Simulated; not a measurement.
Records of electronic-structure calculations.

```
Be3TlN: relaxing a made-up structure
1.0
     3.77892    0.00000    0.00000
     0.00000    3.77892    0.00000
     0.00000    0.00000    3.77892
Tl N Be
1 1 3
Direct
  0.00000 0.00000 0.00000
  0.50000 0.50000 0.50000
  0.50000 0.00000 0.50000
  0.50000 0.50000 0.00000
  0.00000 0.50000 0.50000
# method: DFT, PBE, plane-wave PAW, files of the set soft_1, scalar-relativistic, no spin, cell and ions relaxed at zero pressure; PAW set soft_1 (and 1 further level or step)
# program: unnamed code
# settings of one run: cutoff 420 eV, 7×7×7 k-mesh, Fermi-Dirac occupations, smearing width 0.05 eV, PAW set soft 1
# cost: 2 runs, 3.2 s in all on 4 threads of Arm Neoverse V1, shared host (the runs of this entry)
# notes: Bands cross the Fermi level, so it is a metal or semimetal at this level. Spin-orbit coupling is left out, which can matter for elements this heavy.
# space group, relaxed: Pm-3m
# conventional cell: a = 3.779, b = 3.779, c = 3.779 Å; α = 90.0°, β = 90.0°, γ = 90.0°
# volume per atom: 10.79 Å³ (guess 12.05)
```

```
LaSc2Si2, from a guessed structure to a relaxed one
1.0
    -2.18672    2.18672    5.95279
     2.18672   -2.18672    5.95279
     2.18672    2.18672   -5.95279
La Sc Si
1 2 2
Direct
  0.00000 0.00000 0.00000
  0.75000 0.25000 0.50000
  0.25000 0.75000 0.50000
  0.39595 0.39595 0.00000
  0.60405 0.60405 0.00000
# method: DFT, r2SCAN, plane-wave PAW, files of the set soft_1, scalar-relativistic, no spin, cell and ions relaxed at zero pressure; PAW set soft_1 (and 1 further level or step)
# program: unnamed code
# settings of one run: cutoff 500 eV, 9×9×9 k-mesh, Fermi-Dirac occupations, smearing width 0.05 eV, PAW set soft 1
# cost: 2 runs, 77 s in all on 4 threads of Arm Neoverse V1, shared host (the runs of this entry)
# notes: Bands cross the Fermi level, so it is a metal or semimetal at this level. The electron count is odd, which forces that without spin polarisation or a larger cell. Spin-orbit coupling is left out, which can matter for elements this heavy.
# space group, relaxed: I4/mmm
# conventional cell: a = 4.373, b = 4.373, c = 11.906 Å; α = 90.0°, β = 90.0°, γ = 90.0°
# volume per atom: 22.77 Å³ (guess 20.76)
```

[Logs are printed without paths, hosts, clocks, repeated set-up lines and the standing remarks that a program may print on its own settings, such as how far it seeks lower states.]

[Hosts, paths, dates, database ids (printed as entryN), source tags and the programs' standing remarks are cut or masked in the printed files.]
